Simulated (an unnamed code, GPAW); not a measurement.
# STM contrast on a 2-layer slab of Mo(110), part 2 of 3

Aim: Tersoff-Hamann images of a 2-layer slab of Mo(110) at several biases.

GPAW 26.7.0 and the unnamed code; GPAW, PAW setups; slab in vacuum (the session's first sound run).

So far, upper work function (eV): step 2 (relaxing the atoms) 4.43; step 3 (bands at fixed density, height 3.5 Å, STM [-1.0, 1.0] V) 4.43.

**4. A second plane-wave code**

A second program with its own datasets checks the number independently.

This step: unnamed-code plane waves; slab in vacuum with a dipole correction (unnamed code).

File input.yaml:

```yaml
crystal:
  lattice:
    - [2.2273863607, -1.575, 0.0]
    - [2.2273863607, 1.575, 0.0]
    - [0.0, 0.0, 16.2273863607]
  atoms:
    - { symbol: Mo, position: [0.0, 0.0, 0.4313695283] }
    - { symbol: Mo, position: [0.5000008169, 0.5000008169, 0.556685541] }
kpoints:
  mp_grid: { grid: [12, 12, 1] }
hamiltonian:
  xc: pbe
scf:
  occupations: { method: fermi_dirac, width: 0.1 }
efield:
  axis: 3
  dipole_correction: true
  ramp_width: 0.05
output:
  forces: true
  band_densities: [{ e_range: [-1.0, 0] }, { e_range: [0, 1.0] }]
  write_potential: true
  write_density: true
  volumetric_format: npy
  elf: true
```

The run is started by

```sh
$ dft run input.yaml --threads 4 --pin off --max-ram 8192MiB --backend cpu --events-out ev --progress --plain --runs-dir out
```

Numbers of over 12 decimals in the logs are rounded to 6 here.

Output:

```text
Warning: the atoms were moved onto the symmetric positions of the space group found under crystal.symmetry.tolerance 1.0e-5 (fractional; no operation is sought that the atoms, as they stand in a round, miss by more than twice it, and no atom is moved by as much as it), and the run uses the moved positions. Before a round's move an operation carried an atom to 3.64e-6 Å from where it should land, the largest such dist [...]
Engine: dft, x86_64-unknown-linux-gnu
Pseudopotentials: kind: paw
Pseudopotential: Mo, paw, valence charge 14, recommended cutoff 420 eV (normal), Mo.paw
Functional definition: PBE
  parameter kappa = 0.804
  parameter beta = 0.066725
  exchange = pbe_x(kappa = kappa, mu = beta*pi^2/3)
  correlation = pbe_c(beta = beta)
Crystal: 2 atoms, lattice volume = 113.856 Å³
Basis set: ecut = 420 eV, 2269 PW (Γ), exchange–correlation on 40×40×240 points (8 copies of the dense FFT grid, shifted against one another)
Bands: 18, of which v1, the nominal top of the filled ones, is band 14 counted from 1 (13 counted from 0)
Symmetry: 4 space group operations
k-points: 43 of 144
Non-local potential: Mo, projectors of the file, l = 0: 3, l = 1: 2, l = 2: 2, l = 3: 1
PAW form: soft (Blöchl's): semilocal exchange-correlation on the pseudo side does not see the compensation charge
PAW one-centre angular grid: Mo, 590 points (default); XC on 64 Gauss nodes
Initial density: superposition of atomic densities (neutral atoms: chi_scale 0, normalization atom), corrected by the library's trained network
Initial wavefunctions: pseudopotential atomic-orbital guess
Functional: x = pbe(κ = 0.804, μ = 0.219515), c = pbe(β = 0.066725)
SCF iter   1: F=—  HF=-9909.700917 eV  |F-HF|=—  |Δ(HF+E_count)|=         —  Δρ=4.35e-3  dr2=8.20e-3  ethr=1.77e-3  p=-0.000 e·Å  D=-5.90e-7 V/Å  ΔV_dip=0.00 eV  dr2_dipole=2.23e-8  V_vac-E_F(+/−)=4.59/4.59 eV  ⟨swp⟩=7.5  Hψ=9208  notcnv=0
efield: sawtooth ramp at fractional position 0.9690 (placed from the atoms, in the widest stretch of the axis that holds none; the zero of the levels goes with the place), width 0.0500; the density the first Hamiltonian is built on has a dipole p = -0.000 e·Å; the dipole correction subtracts the counter field D = -5.90e-7 V/Å, which shifts the + side's vacuum level by +0.00 eV against the − side's; the planar-averaged density in the ramp window peaks in size at 7.2e-5 e/Å³
automatic band count: the SCF goes on with 22 bands, as 18 were too few: the levels above may hold too much charge
preconditioner: auto → LDOS  [metal: Δε(μ)=0.029 eV  Ē_g=5.979 eV  σ=0.100 eV  W_gap=0.07  n_scr=10 (ndim 8)  ℏωp=12.1 eV  f_vac=0.613  D(μ)=2.21/eV (n_scr^D=8)  β→1.0]
SCF iter   2: F=—  HF=-9909.703613 eV  |F-HF|=—  |Δ(HF+E_count)|=   2.70e-3  Δρ=9.26e-4  dr2=1.06e-3  ethr=2.93e-5  p=-0.000 e·Å  D=-2.32e-5 V/Å  ΔV_dip=0.00 eV  dr2_dipole=2.00e-7  V_vac-E_F(+/−)=4.48/4.48 eV  ⟨swp⟩=3.3  Hψ=2441  notcnv=0  defer=15
SCF iter   3: F=—  HF=-9909.703724 eV  |F-HF|=—  |Δ(HF+E_count)|=   1.12e-4  Δρ=6.44e-4  dr2=1.25e-3  ethr=3.79e-6  p=-0.000 e·Å  D=-1.02e-5 V/Å  ΔV_dip=0.00 eV  dr2_dipole=3.75e-8  V_vac-E_F(+/−)=4.46/4.46 eV  ⟨swp⟩=2.5  Hψ=1850  notcnv=0  defer=15
SCF iter   4: F=—  HF=-9909.703469 eV  |F-HF|=—  |Δ(HF+E_count)|=   2.56e-4  Δρ=1.22e-4  dr2=1.88e-5  ethr=3.79e-6  p=-0.000 e·Å  D=-6.56e-6 V/Å  ΔV_dip=0.00 eV  dr2_dipole=8.01e-10  V_vac-E_F(+/−)=4.45/4.45 eV  ⟨swp⟩=2.1  Hψ=1255  notcnv=0  defer=15
SCF iter   5: F=—  HF=-9909.703476 eV  |F-HF|=—  |Δ(HF+E_count)|=   7.49e-6  Δρ=3.51e-5  dr2=5.42e-6  ethr=6.71e-8  p=-0.000 e·Å  D=-3.55e-6 V/Å  ΔV_dip=0.00 eV  dr2_dipole=3.58e-10  V_vac-E_F(+/−)=4.44/4.44 eV  ⟨swp⟩=2.9  Hψ=1668  notcnv=0  defer=15
SCF iter   6: F=-9909.703477 eV  HF=-9909.703477 eV  |F-HF|=1.46e-7  |Δ(HF+E_count)|=   7.15e-7  Δρ=5.85e-6  dr2=7.58e-8  ethr=3.57e-10  p=-0.000 e·Å  D=-1.83e-7 V/Å  ΔV_dip=0.00 eV  dr2_dipole=1.81e-12  V_vac-E_F(+/−)=4.44/4.44 eV  ⟨swp⟩=15.9  Hψ=8249  notcnv=0
SCF 1 converged in 6 iterations: F = -9909.703477 eV  dr2 = 7.58e-8
  greatest PAW one-centre occupation: 0.998 electrons in one spin orbital (limit 2), on the Mo atom at site 1 (counted from 0), in its partial waves of l = 0
WARN: The output density's exchange-correlation potential varies sharply where the density is thin. Do not read a vacuum level from v_tot or v_xc, or from such a field of the output density. On a cell that repeats whose density bears no net charge and no dipole along the vacuum's axis use v_es (v_loc + v_h of the components); under efield.dipole_correction with no amplitude use v_es + v_field, which holds any externa [...]
SCF converged after 6 iterations
Free energy (F): -9909.703477 eV
Harris-Foulkes:  -9909.703477 eV  (|F-HF|=1.46e-7)
Internal energy: -9909.629624 eV  (E = F + TS)
E sigma→0 (E₀):  -9909.666550 eV
Entropy (-TS):   -0.073854 eV (-36.927 meV/atom)
Fermi energy:    2.648732 eV
Dipole field:    D = -0.000003 V/Å  (p = -0.000002 e·Å, saw-weighted, corrected)
Work function:   Φ+ = 4.4393 eV   Φ− = 4.4392 eV
Levels:          The Fermi level and band energies are counted from a zero that moves with the ramp; work functions are not
--- Per-component energies (eV) ---
  E_band       = -615.849640
  E_kinetic    = 880.021485
  E_local      = -17545.410244  (includes V_loc(G=0)·N_el)
  E_nonlocal   = 288.362465
  E_hartree    = 8252.374801
  E_xc         = -364.438748
  E_vxc        = -454.527093  (∫ρ·V_xc dr)
  E_paw        = -6403.285708  (= ΣΔE_a)
  E_vpaw       = -289.012717  (= ΣTr[D̂ρ^β])
  E_aug_tail   = 0.000085  (compensation charges beyond the density's cutoff)
  E_efield     = 0.000000  (sawtooth field / dipole correction)
  E_vefield    = 0.000000  (∫n·V_field dr)
  E_ewald      = 4982.746240
  E_smearing   = -0.073854  (= −TS)
  E_closure    = -0.000000  (closes the sum)
  Σ components = -9909.703477   (vs F -9909.703477, Δ=0.00e0)
--- Forces (eV/Å), atoms counted from 1 ---
  atom   1  Mo     0.00000000     0.00000000     0.05818065
  atom   2  Mo     0.00000000    -0.00000000    -0.05817718
  max |Σ_I F_I| component: 3.47e-6 eV/Å
--- Band table (eV; the first three rows and the last of 43) ---
  k-point 0: bands = [... 10 lower, -0.3088, 1.2691, 1.6381, 1.7280, 2.2692, 3.8962, 4.3620, 4.5469, ... 4 higher]
  k-point 1: bands = [... 10 lower, -0.2575, 1.2690, 1.3767, 1.7320, 2.6454, 3.5204, 4.0687, 4.3203, ... 4 higher]
  k-point 2: bands = [... 10 lower, -0.1571, 0.9733, 1.1294, 2.0656, 2.7545, 3.1777, 4.1202, 4.2547, ... 4 higher]
  k-point 42: bands = [... 10 lower, -1.5849, 0.4147, 2.3450, 4.1068, 4.8124, 5.0762, 6.1699, 6.9285, ... 4 higher]
--- Band densities, each state counted as filled ---
  window                                       electrons  max residual (eV)  cut levels
  e_range: [-1, 0]                              2.763889             6.2e-9           0
  e_range: [0, 1]                               2.138889             5.9e-5           0
```

It took 2.5 s on 4 threads of Intel Xeon Platinum 8488C (Sapphire Rapids), shared host; peak memory 0.54 GiB; 9.2 s of CPU time.

This step gave:

```yaml
free_energy: -9909.7035 eV
smearing_term_ts: 0.07385 eV
symmetry_operations: 4
upper_work_function: 4.439 eV
lower_work_function: 4.439 eV
dipole_along_the_normal: -1.62e-6 e·Å
dipole_field: -2.58e-6 V/Å
vacuum_level_above: 7.088 eV
vacuum_level_below: 7.088 eV
corrugation_e_range_minus_1_0_3p5: 0.04421 Å
decay_e_range_minus_1_0: 1.171 Å⁻¹
apparent_barrier_e_range_minus_1_0: 5.222 eV, hbar² kappa² / 2m (holds the in-plane momentum too)
corrugation_e_range_0_1_3p5: 0.03659 Å
decay_e_range_0_1: 1.017 Å⁻¹
apparent_barrier_e_range_0_1: 3.940 eV, hbar² kappa² / 2m (holds the in-plane momentum too)
```

Table of electrostatic potential energy of an electron (with the applied field's), less the Fermi level, planar mean by z:

```
z (Å)  electrostatic potential energy of an electron (with the applied field's), less the Fermi level, planar mean (eV)
    0                                                                                                              4.44
    1                                                                                                              4.44
    2                                                                                                              4.44
    3                                                                                                              4.44
    4                                                                                                              4.39
    5                                                                                                              3.93
    6                                                                                                             -1.34
    7                                                                                                             -23.3
    8                                                                                                             -4.25
    9                                                                                                             -23.2
   10                                                                                                             -1.78
   11                                                                                                              3.88
   12                                                                                                              4.39
   13                                                                                                              4.44
   14                                                                                                              4.44
   15                                                                                                              4.44
   16                                                                                                              4.44
```

Table of valence density, planar mean by z:

```
z (Å)  valence density, planar mean (e/Å³)
  3.0                               1.3e-4
  3.5                               4.5e-4
  4.0                              0.00150
  4.5                              0.00501
  5.0                               0.0164
  5.5                               0.0530
  6.0                                0.193
  6.5                                0.930
  7.0                                 1.60
  7.5                                0.968
  8.0                                0.419
  8.5                                0.899
  9.0                                 1.59
  9.5                                 1.01
 10.0                                0.209
 10.5                               0.0574
 11.0                               0.0179
 11.5                              0.00537
 12.0                              0.00162
 12.5                               4.8e-4
 13.0                               1.4e-4
```

E_range_-1_0. Table of planar mean of the window's density by height over the top atom:

```
height over the top atom (Å)  planar mean of the window's density (e/Å³)
                        1.50                                      0.0210
                        1.70                                      0.0138
                        1.90                                     0.00892
                        2.10                                     0.00568
                        2.30                                     0.00360
                        2.50                                     0.00227
                        2.70                                     0.00142
                        2.90                                      9.0e-4
                        3.10                                      5.6e-4
                        3.30                                      3.5e-4
                        3.50                                      2.2e-4
                        3.70                                      1.4e-4
                        3.90                                      8.7e-5
                        4.10                                      5.5e-5
                        4.30                                      3.4e-5
                        4.50                                      2.1e-5
                        4.70                                      1.3e-5
                        4.90                                      8.3e-6
                        5.10                                      5.2e-6
                        5.30                                      3.2e-6
                        5.50                                      2.0e-6
                        5.70                                      1.2e-6
                        5.90                                      7.5e-7
```

Density over a1 and a2. Constant height 3.5 Å over the top atom, window e_range_-1_0.

Ten even steps from '_' (2.08 × 1e-4 e/Å³) to '@' (2.30 × 1e-4 e/Å³):
```
**++++++****####%%@@@@@@@@@@@@%%%%####**
**++++++++++****##%%%%@@@@@@@@@@@@%%####
**++++========++****##%%@@@@@@@@@@@@%%##
##**++==------====++**##%%@@@@@@@@@@@@%%
##**++==----::::----==++##%%@@@@@@@@@@%%
%%##**==--::::....::--==++**%%@@@@@@@@@@
%%##**++==::........::--==++**%%@@@@@@@@
@@%%##**==--....______..::==++##%%@@@@@@
@@@@%%**++--::..________..--==++##%%@@@@
@@@@%%##**==--::__________::--==**##%%@@
@@@@@@%%##++==--..________..::--++**%%@@
@@@@@@@@%%##++==::..______....--==**##%%
%%@@@@@@@@%%**++==--::........::==++**##
%%@@@@@@@@@@%%**++==--::....::::--==**##
##%%@@@@@@@@@@%%##++==----::::----==++**
##%%@@@@@@@@@@@@%%##**++====------==++**
**##%%@@@@@@@@@@@@%%##****++========++++
**####%%@@@@@@@@@@@@%%%%##****++++++++++
****####%%%%@@@@@@@@@@@@%%####****++++++
********####%%%%@@@@@@@@@@%%%%####******
```
Columns: a1 from 0 to 0.95; rows upwards: a2 from 0 to 0.95.

Tip height over the top atom over a1 and a2. Constant current at the density 2.221e-04 e/Å^3, window e_range_-1_0.

Values in Å, 12 rows by 16 columns, each cell a mean:
```
3.499 3.498 3.497 3.498 3.500 3.503 3.506 3.509 3.512 3.514 3.514 3.513 3.511 3.508 3.505 3.502
3.501 3.497 3.494 3.492 3.492 3.494 3.497 3.501 3.506 3.510 3.513 3.514 3.514 3.513 3.510 3.506
3.504 3.499 3.494 3.489 3.486 3.486 3.488 3.491 3.497 3.502 3.508 3.512 3.515 3.515 3.513 3.510
3.509 3.503 3.496 3.490 3.483 3.480 3.479 3.480 3.485 3.491 3.498 3.504 3.510 3.514 3.514 3.513
3.512 3.507 3.501 3.494 3.485 3.479 3.475 3.474 3.476 3.482 3.489 3.496 3.504 3.510 3.513 3.514
3.514 3.511 3.506 3.500 3.490 3.483 3.476 3.472 3.472 3.475 3.480 3.488 3.496 3.504 3.509 3.513
3.513 3.514 3.511 3.507 3.499 3.491 3.484 3.478 3.473 3.473 3.475 3.481 3.489 3.497 3.504 3.509
3.511 3.514 3.514 3.512 3.507 3.500 3.493 3.486 3.480 3.477 3.477 3.480 3.486 3.492 3.499 3.506
3.508 3.512 3.514 3.515 3.512 3.508 3.503 3.497 3.490 3.485 3.483 3.483 3.485 3.490 3.496 3.502
3.504 3.508 3.512 3.514 3.515 3.514 3.511 3.507 3.502 3.497 3.493 3.490 3.490 3.491 3.494 3.498
3.501 3.504 3.508 3.511 3.513 3.514 3.514 3.512 3.509 3.506 3.502 3.499 3.497 3.496 3.496 3.498
3.499 3.500 3.502 3.505 3.508 3.511 3.513 3.514 3.513 3.512 3.510 3.507 3.504 3.502 3.500 3.499
```
Columns: a1 from 0 to 0.95; rows upwards: a2 from 0 to 0.95.

E_range_0_1. Planar mean of the window's density against height over the top atom:

```
height over the top atom (Å)  planar mean of the window's density (e/Å³)
                        1.50                                      0.0220
                        1.70                                      0.0163
                        1.90                                      0.0118
                        2.10                                     0.00839
                        2.30                                     0.00588
                        2.50                                     0.00407
                        2.70                                     0.00280
                        2.90                                     0.00191
                        3.10                                     0.00130
                        3.30                                      8.8e-4
                        3.50                                      5.9e-4
                        3.70                                      4.0e-4
                        3.90                                      2.6e-4
                        4.10                                      1.8e-4
                        4.30                                      1.2e-4
                        4.50                                      7.7e-5
                        4.70                                      5.1e-5
                        4.90                                      3.3e-5
                        5.10                                      2.2e-5
                        5.30                                      1.5e-5
                        5.50                                      9.6e-6
                        5.70                                      6.4e-6
                        5.90                                      4.3e-6
```

(Continued in part 3 of 3.)

[Logs are printed without paths, hosts, clocks, repeated set-up lines and the standing remarks that a program may print on its own settings, such as how far it seeks lower states.]

[Hosts, paths, dates, database ids (printed as entryN), source tags and the programs' standing remarks are cut or masked in the printed files.]
